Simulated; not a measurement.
# Si2MoN4 (MoSi2N4 type monolayer): band gap by G0W0 on PBEsol, part 2 of 3

How far does one-shot GW move the PBEsol gap of Si2MoN4 (MoSi2N4 type monolayer)?

PBEsol, then G0W0 on it, plane waves, PAW. Known limits of the many-body steps: finite bands, screening cutoff and k mesh; no spin-orbit coupling in G0W0; screening cutoff under 40 eV in some runs.

So far. Step 2 (Relaxing the structure): The program's warnings for this run: band table not solved further.

## 3. The PBEsol band structure

Levels along a band path and on the mesh show where this functional puts the band edges.

This step: DFT, PBEsol, plane waves, PAW; PAW set soft_1.

The cell differs from the one that the last finished run ended in (c 41.200 → 37.100 Å).

Input file input.yaml:

```yaml
crystal:
  lattice:
    - [2.8780340229, 0.0, 0.0]
    - [-1.4390170115, 2.4924505768, 0.0]
    - [0.0, 0.0, 37.1]
  atoms:
    - { symbol: Mo, position: [0.0, 0.0, 0.5] }
    - { symbol: "N", position: [0.3333333333, 0.6666666667, 0.5332612056] }
    - { symbol: "N", position: [0.3333333333, 0.6666666667, 0.4667387944] }
    - { symbol: Si, position: [0.3333333333, 0.6666666667, 0.5800318078] }
    - { symbol: Si, position: [0.3333333333, 0.6666666667, 0.4199681922] }
    - { symbol: "N", position: [0.6666666667, 0.3333333333, 0.593824925] }
    - { symbol: "N", position: [0.6666666667, 0.3333333333, 0.406175075] }
  periodic: [true, true, false]
kpoints:
  mp_grid: { grid: [9, 9, 1] }
  band_path:
    path:
      - [0, 0, 0]
      - [0.5, 0, 0]
      - [0.3333333333333, 0.3333333333333, 0]
      - [0, 0, 0]
    npoints: 10
hamiltonian:
  xc: pbesol
  pseudopotentials: { kind: paw, paw: { folder: soft_1 }, xc_functional: pbe }
scf:
  occupations: { method: fermi_dirac, width: 0.02 }
  n_extra_bands: 6
output:
  eigenvalues: true
  forces: true
  stress: true
  write_density: true
  write_potential: true
  elf: true
  volumetric_format: npy
```

On the command line:

```sh
$ dft run input.yaml --threads 2 --pin off --max-ram 92160MiB --backend cuda --events-out ev --progress --plain --runs-dir out --devices 1 --max-vram 13GiB
```

Numbers of over 12 decimals in the logs are rounded to 6 here.

The program printed:

```text
[...]
GPUs: using 1 of 1 available (devices: 1).
[...]
GPU FFT provider: cuFFT
GPU libraries: cuBLAS 13.8.2, cuFFT 12.4.0, cuSOLVER 12.3.4
Crystal: 7 atoms, lattice volume = 266.132 Å³
Basis set: ecut = 420 eV, 5223 PW (Γ), exchange–correlation on 40×40×500 points (8 copies of the dense FFT grid, shifted against one another)
Bands: 27, of which v1, the nominal top of the filled ones, is band 21 counted from 1 (20 counted from 0)
Symmetry: 12 space group operations
[...]
k-points: 12 of 81 (time reversal used)
[...]
GPU buffer pool allocated for 100000 grid points (all kernels)
[...]
SCF iter   1: F=—  HF=-7671.175389 eV  |F-HF|=—  |Δ(HF+E_count)|=         —  Δρ=1.04e-1  dr2=3.38e1  ethr=3.10e-3  ⟨swp⟩=16.2  Hψ=3078  notcnv=0
[...]
SCF iter  11: F=-7661.928201 eV  HF=-7661.928201 eV  |F-HF|=1.82e-8  |Δ(HF+E_count)|=   6.40e-8  Δρ=2.05e-6  dr2=2.89e-8  ethr=2.38e-10  ⟨swp⟩=28.8  Hψ=5014  notcnv=0
SCF 1 converged in 11 iterations: F = -7661.928201 eV  dr2 = 2.89e-8
[...]
NSCF: frozen V_eff on 31 k-points, pencils in batches of 32, up to order 120
WARN: The output density's exchange-correlation potential varies sharply where the density is thin. Do not read a vacuum level from v_tot or v_xc, or from such a field of the output density. On a cell that repeats whose density bears no net charge and no dipole along the vacuum's axis use v_es (v_loc + v_h of the components); under efield.dipole_correction with no amplitude use v_es + v_field, which holds any externa [...]
SCF converged after 11 iterations
Free energy (F): -7661.928201 eV
[...]
Internal energy: -7661.928201 eV  (E = F + TS)
E sigma→0 (E₀):  -7661.928201 eV
Fermi energy:    -4.531044 eV
[...]
--- Forces (eV/Å), atoms counted from 1 ---
  atom   1  Mo     0.00000000    -0.00000000     0.00000000
  atom   2  N      0.00000000    -0.00000000     0.02020128
  atom   3  N      0.00000000    -0.00000000    -0.02020128
  atom   4  Si     0.00000000    -0.00000000     0.08698718
  atom   5  Si     0.00000000    -0.00000000    -0.08698718
  atom   6  N      0.00000000     0.00000000     0.03716845
  atom   7  N      0.00000000     0.00000000    -0.03716845
  max |Σ_I F_I| component: 3.89e-16 eV/Å
--- 2D stress c σ (N/m, compression-positive) ---
        3.291772       0.000000       0.000000
        0.000000       3.291772       0.000000
        0.000000       0.000000       0.000000
  P = ½ c Tr σ = 3.2918 N/m
--- Band table (eV; the first three rows and the last of 12) ---
  k-point 0: bands = [... 17 lower, -8.0668, -8.0668, -7.7987, -5.4136, -2.5556, -2.5556, -2.2553, -2.2553, ... 2 higher]
  k-point 1: bands = [... 17 lower, -8.3326, -8.3038, -7.5922, -5.6818, -2.7313, -2.6006, -2.3279, -1.9202, ... 2 higher]
  k-point 2: bands = [... 17 lower, -8.7347, -8.6495, -7.7259, -6.4325, -2.6587, -2.6446, -2.0436, -1.2107, ... 2 higher]
  k-point 11: bands = [... 17 lower, -8.5205, -8.0707, -7.6993, -5.7795, -3.6346, -1.2161, -0.3812, -0.2493, ... 2 higher]
```

It took 7 s on 1 × NVIDIA H100 80GB HBM3 (shared by 6 runs) with 2 threads of AMD EPYC 7R13 (Zen 3), shared host; peak memory 0.99 GiB.

Numbers from this step:

* filled bands: 21
* gap: 1.779 eV
* valence top at: Γ
* conduction bottom at: K
* least direct gap: 2.145 eV
* cell height: 37.1 Å
* thickness between outer atoms: 6.962 Å
* ionisation potential (top face): 5.414 eV
* electron affinity (top face): 3.635 eV

Over mesh and path the gap is 1.779 eV, from k = Γ to k = (0.333, 0.333, 0.000). The least direct gap found is 2.145 eV, at k = (0.333, 0.333, 0.000). The program's warnings for this run: xc potential rough in thin density.

The electronic bands at the labelled points (eV, zero at the top of the highest nominally filled band):

```tsv
point	band 18	band 19	band 20	band 21	band 22	band 23	band 24	band 25
Γ	-2.65	-2.65	-2.39	0.00	2.86	2.86	3.16	3.16
halfway	-3.40	-3.05	-2.32	-1.17	2.76	2.81	3.43	4.38
M	-2.81	-2.03	-1.97	-1.07	2.33	2.85	3.21	3.57
halfway	-3.23	-2.49	-2.12	-0.77	2.50	3.62	3.91	4.26
K	-3.11	-2.66	-2.29	-0.37	1.78	4.20	5.03	5.16
halfway	-2.97	-2.77	-2.36	-1.36	2.78	3.02	3.59	4.62
Γ	-2.65	-2.65	-2.39	0.00	2.86	2.86	3.16	3.16
```

Valence density in the ca plane at fractional y = 0.667, with atoms of N and Si within 0.2 Å of it. It is the smooth field of the valence electrons, not physical close to the nuclei.

Ten steps, logarithmic in the rise over the least value, from '0' (0.0 e/Å³) to '9' (3.4 e/Å³), each cell a mean:
```
00000000000235665433445776543335665421000000
00000000000235665433445776543335665421000000
00000000000135665445666666665445665421000000
00000000000124555567887556888654555320000000
00000000000124444579998557999864344310000000
00000000000124433579998557999864344310000000
00000000000124554567887556888654554310000000
00000000000135665445666666665445665421000000
```
Columns run along c (16.0 Å, from fractional 0.27 to 0.70 of the cell), rows up along a (2.9 Å). Atoms in or near the plane, at fractional coordinates: N at (0.53, 0.33), N at (0.47, 0.33), Si at (0.58, 0.33), Si at (0.42, 0.33).

ELF in the ca plane at fractional y = 0.667, with atoms of N and Si within 0.2 Å of it. It is the smooth field of the valence electrons, not physical close to the nuclei.

Ten even steps from '0' (0.00) to '9' (0.87), each cell a mean:
```
00000000000000000135788741122135312211368876
00000000000000000135788741111135311111368876
00000000000000000024678742466423236653368864
00000000000000000002455436888841378887335542
00000000000000000001222338953761484499432221
00000000000000000001222349953762483499532221
00000000000000000001355336888841388897334542
00000000000000000013678743577522247753368864
```
Columns run along c (16.0 Å, from fractional 0.20 to 0.63 of the cell), rows up along a (2.9 Å). Atoms in or near the plane, at fractional coordinates: N at (0.53, 0.33), N at (0.47, 0.33), Si at (0.58, 0.33), Si at (0.42, 0.33).

## 4. One-shot GW

G0W0 replaces the xc potential by a self-energy built once from the orbitals of the start. Levels are corrected in the window of bands that the input names, at points of the mesh.

This step: G0W0 on PBEsol, plane waves, PAW; PAW set soft_1.

input.yaml, the sections that differ from step 3:

```yaml
kpoints:
  mp_grid: { grid: [9, 9, 1] }
scf:
  occupations: { method: fixed }
  convergence: { dr2_threshold: 1.0e-10 }
gw:
  n_empty_bands: 316
  ecut_chi: 65.0
  qp_bands: [v2, c2]
  qp_kpoints: band_edges
  screening: { model: contour_deformation }
# crystal, hamiltonian: as in step 3
# output: removed
```

The program printed:

```text
GPUs: using 1 of 1 available (devices: 1).
[...]
GPU FFT provider: cuFFT
GPU libraries: cuBLAS 13.8.2, cuFFT 12.4.0, cuSOLVER 12.3.4
Crystal: 7 atoms, lattice volume = 266.132 Å³
Basis set: ecut = 420 eV, 5223 PW (Γ)
Bands: 28, of which v1, the nominal top of the filled ones, is band 21 counted from 1 (20 counted from 0)
Symmetry: 12 space group operations
[...]
k-points: 12 of 81 (time reversal used)
[...]
GPU buffer pool allocated for 100000 grid points (all kernels)
[...]
SCF iter   1: F=—  HF=-7671.174747 eV  |F-HF|=—  |Δ(HF+E_count)|=         —  Δρ=1.04e-1  dr2=3.38e1  ethr=3.10e-3  ⟨swp⟩=8.3  Hψ=2339  notcnv=0  defer=58
[...]
SCF iter  14: F=-7661.928161 eV  HF=-7661.928161 eV  |F-HF|=7.19e-11  |Δ(HF+E_count)|=  5.13e-10  Δρ=9.60e-8  dr2=2.60e-11  ethr=1.00e-12  ⟨swp⟩=22.2  Hψ=2841  notcnv=0
SCF 1 converged in 14 iterations: F = -7661.928161 eV  dr2 = 2.60e-11
[...]
the band table was solved once the SCF had ended and its energy, with any forces and stress, was formed, with the checks that follow a solve (2455 applications of the Hamiltonian). They found nothing against the state; the energy, forces and stress were not computed again (output.eigenvalues in the input reference)
[...]
NSCF: frozen V_eff on 12 k-points
G₀W₀ screening: q 1/12
[... further progress lines ...]
[...]
SCF converged after 14 iterations
Free energy (F): -7661.928161 eV
[...]
Internal energy: -7661.928161 eV  (E = F + TS)
E sigma→0 (E₀):  -7661.928161 eV
Fermi energy:    -5.413281 eV
[...]
--- Band table (eV; the first three rows and the last of 12) ---
  k-point 0: bands = [... 17 lower, -8.0665, -8.0665, -7.7984, -5.4133, -2.5552, -2.5552, -2.2549, -2.2549, ... 3 higher]
  k-point 1: bands = [... 17 lower, -8.3322, -8.3034, -7.5919, -5.6815, -2.7310, -2.6003, -2.3275, -1.9199, ... 3 higher]
  k-point 2: bands = [... 17 lower, -8.7344, -8.6491, -7.7256, -6.4322, -2.6584, -2.6442, -2.0433, -1.2104, ... 3 higher]
  k-point 11: bands = [... 17 lower, -8.5201, -8.0704, -7.6990, -5.7792, -3.6343, -1.2158, -0.3809, -0.2489, ... 3 higher]
  ° read free of the cell's end (the report's vacuum.weakly_bound_levels)
--- G₀W₀: contour deformation, 6 samples at zero and on the imaginary axis and 2 off it, 81 q-points, 316 empty bands' worth ---
  eigenvalues of the whole cell's RPA ε∞ on this k-mesh (on a slab, of 1 + 4πα/V) = 1.2058, 3.1210, 3.1210; static W/v taken at q = 0 is 0.503129
  bands read: the sum over 337 bands ends inside a degenerate multiplet in 1 slot, whose members it reads at an even weight; the widest, k=0: bands 337 to 338 (counted from 1) at 1/2 each
  gw.qp_kpoints: band_edges: 9 of 12 stored k-points solved, in 1 pass; an edge of the gap read off the rows below is read off those points alone
    valence top: of the k-points left out ik 7 came nearest to being solved in a further pass, in band 21 (counted from 1, as in the quasiparticle table): it holds the edge there only if its correction is more favourable than any solved in that band by at least 1.127 eV; those differ by 0.232 eV
    conduction bottom: of the k-points left out ik 9 came nearest to being solved in a further pass, in band 22 (counted from 1, as in the quasiparticle table): it holds the edge there only if its correction is more favourable than any solved in that band by at least 0.876 eV; those differ by 0.186 eV
    ik  band        ε_KS         Σx   Σc(E_QP)       V_xc       Z   E_QP_lin       E_QP  E_QP is
     0    20     -7.7984   -21.1889     3.5211   -17.3098  0.7602    -8.1588    -8.1564  root
     0    21     -5.4133   -20.9622     1.2004   -19.9473  0.7621    -5.2282    -5.2278  root
     0    22     -2.5552   -15.1892    -3.8583   -20.2128  0.7532    -1.3578    -1.3900  root
     0    23     -2.5552   -15.1892    -3.8583   -20.2128  0.7532    -1.3578    -1.3900  root
     1    20     -7.5919   -21.6609     3.4750   -17.9532  0.7600    -7.8256    -7.8246  root
     1    21     -5.6815   -21.0436     1.3937   -19.8173  0.7595    -5.5145    -5.5141  root
     1    22     -2.7310   -14.4920    -3.8257   -19.4341  0.7623    -1.5874    -1.6146  root
     1    23     -2.6003   -15.3018    -3.8855   -20.3526  0.7537    -1.4031    -1.4350  root
     2    20     -7.7256   -21.4283     3.5119   -17.6155  0.7579    -8.0282    -8.0265  root
     2    21     -6.4322   -20.6290     1.5874   -19.1592  0.7538    -6.3148    -6.3145  root
     2    22     -2.6584   -15.6201    -4.0324   -20.8247  0.7542    -1.4542    -1.4863  root
     2    23     -2.6442   -14.7526    -3.8791   -19.7453  0.7609    -1.5022    -1.5306  root
     3    20     -7.6421   -21.2792     3.5150   -17.3682  0.7586    -8.0413    -8.0382  root
     3    21     -6.7285   -20.2819     1.7071   -18.6185  0.7550    -6.6848    -6.6847  root
     3    22     -2.5359   -16.2752    -4.3813   -21.8565  0.7512    -1.2999    -1.3358  root
     3    23     -2.5030   -14.2002    -4.1266   -19.4530  0.7615    -1.3457    -1.3767  root
     4    20     -7.4271   -21.3983     3.5569   -17.4028  0.7598    -7.8693    -7.8657  root
     4    21     -6.5269   -20.1439     1.6699   -18.4893  0.7617    -6.5116    -6.5116  root
     4    22     -2.9705    -8.7592    -4.1769   -13.9503  0.7990    -1.9377    -1.9563  root
     4    23     -2.5204   -10.0978    -4.2630   -15.4536  0.7860    -1.4022    -1.4276  root
     5    20     -7.5875   -21.8280     3.4773   -18.1574  0.7585    -7.7816    -7.7809  root
     5    21     -6.2140   -20.8684     1.5707   -19.4331  0.7552    -6.0789    -6.0786  root
     5    22     -2.7634   -14.8965    -3.8524   -19.8705  0.7608    -1.6143    -1.6418  root
     5    23     -2.5604   -15.3776    -3.9778   -20.5114  0.7543    -1.3720    -1.4044  root
     8    20     -7.4193   -21.5520     3.5838   -17.5413  0.7594    -7.8497    -7.8463  root
     8    21     -6.3222   -20.6832     1.6265   -19.1547  0.7608    -6.2243    -6.2241  root
     8    22     -2.6312   -16.9112    -4.2195   -22.3092  0.7478    -1.4162    -1.4527  root
     8    23     -2.4139    -9.2973    -4.3185   -14.6713  0.7913    -1.3363    -1.3586  root
    10    20     -7.7647   -21.4235     3.6197   -17.3248  0.7562    -8.2481    -8.2436  root
    10    21     -6.1558   -20.9051     1.4000   -19.6867  0.7597    -5.9747    -5.9742  root
    10    22     -3.1101   -17.1830    -3.6315   -21.9550  0.7534    -1.9413    -1.9696  root
    10    23     -1.4019   -16.0461    -5.0352   -22.2595  0.7346    -0.1728    -0.2237  root
    11    20     -7.6990   -21.0090     3.2692   -17.2421  0.7589    -8.2015    -8.1966  root
    11    21     -5.7792   -20.8284     1.0468   -20.0292  0.7631    -5.5323    -5.5315  root
    11    22     -3.6343   -17.2570    -3.2184   -21.5794  0.7586    -2.5081    -2.5304  root
    11    23     -1.2158   -15.9685    -5.1106   -22.2393  0.7325    -0.0050    -0.0556  root
```

It took 60 s on 1 × NVIDIA H100 80GB HBM3 (shared by 6 runs) with 2 threads; peak memory 1.7 GiB.

Numbers from this step:

* bands summed: 337
* plane waves in the screening matrix: 283
* q-points in the mesh: 81
* G0W0 gap over the corrected points: 2.697 eV
* k of the valence top: 0, 0, 0
* k of the conduction bottom: 0.3333, 0.3333, 0
* starting gap on the mesh: 1.779 eV
* Z at the valence top: 0.7621
* Z at the conduction bottom: 0.7586
* least direct G0W0 gap over the corrected points: 3.001 eV

Over 9 of 12 irreducible mesh points the G0W0 gap is 2.697 eV, from k = Γ to k = (0.333, 0.333, 0.000). The PBEsol gap of this run on the mesh is 1.779 eV. The two states that bound the G0W0 gap lie that far apart at the start, so the correction of the gap is 2.697 − 1.779 = +0.918 eV.

Labels follow the order of the start: v1 is the top filled band, c1 the lowest empty one; levels that stay degenerate share a row, the window can cut a multiplet, doubted levels are not marked in this list, bands outside the window were not corrected, and the list may be a part of the corrected levels. Levels before and after the correction, in eV, zero at the valence-band top of each column:

```tsv
	conduction bottom	valence top
Kohn-Sham	1.78	0.00
G0W0	2.70	0.00
```

```tsv
	level	occupation	energy (eV)
Kohn-Sham	Γ v2	2	-2.385
Kohn-Sham	Γ v1	2	0.000
Kohn-Sham	Γ c1-c2	0	2.858
Kohn-Sham	(0.333 0.333 0) v2	2	-2.286
Kohn-Sham	(0.333 0.333 0) v1	2	-0.366
Kohn-Sham	(0.333 0.333 0) c1	0	1.779
Kohn-Sham	(0.333 0.333 0) c2	0	4.197
G0W0	Γ v2	2	-2.929
G0W0	Γ v1	2	0.000
G0W0	Γ c1-c2	0	3.838
G0W0	(0.333 0.333 0) v2	2	-2.969
G0W0	(0.333 0.333 0) v1	2	-0.304
G0W0	(0.333 0.333 0) c1	0	2.697
G0W0	(0.333 0.333 0) c2	0	5.172
```

The parts of the quasiparticle energy for the two states that bound the G0W0 gap, in eV on the run's own scale (QP = start + Σx + Σc − Vxc, with Σc at the quasiparticle energy):

```tsv
edge	k	band	start	Σx	Σc	Vxc	Z	QP
valence top	Γ	21	−5.413	−20.962	1.200	−19.947	0.762	−5.228
conduction bottom	(0.333, 0.333, 0.000)	22	−3.634	−17.257	−3.218	−21.579	0.759	−2.530
```

(Part 2 of 3 ends here.)

[Paths, hosts, dates, memory and timing lines, banners, echoed tables and standing remarks are left out of the program output.]

[Logs are printed without paths, hosts, clocks, repeated set-up lines and the standing remarks that a program may print on its own settings, such as how far it seeks lower states.]

[Runs of the session that timed out or met a known fault of the program may be left out.]

[Cells called generated may have been cut or substituted from an entry of the Crystallography Open Database or the Materials Project.]

[Hosts, paths, dates, database ids (printed as entryN), source tags and the programs' standing remarks are cut or masked in the printed files.]
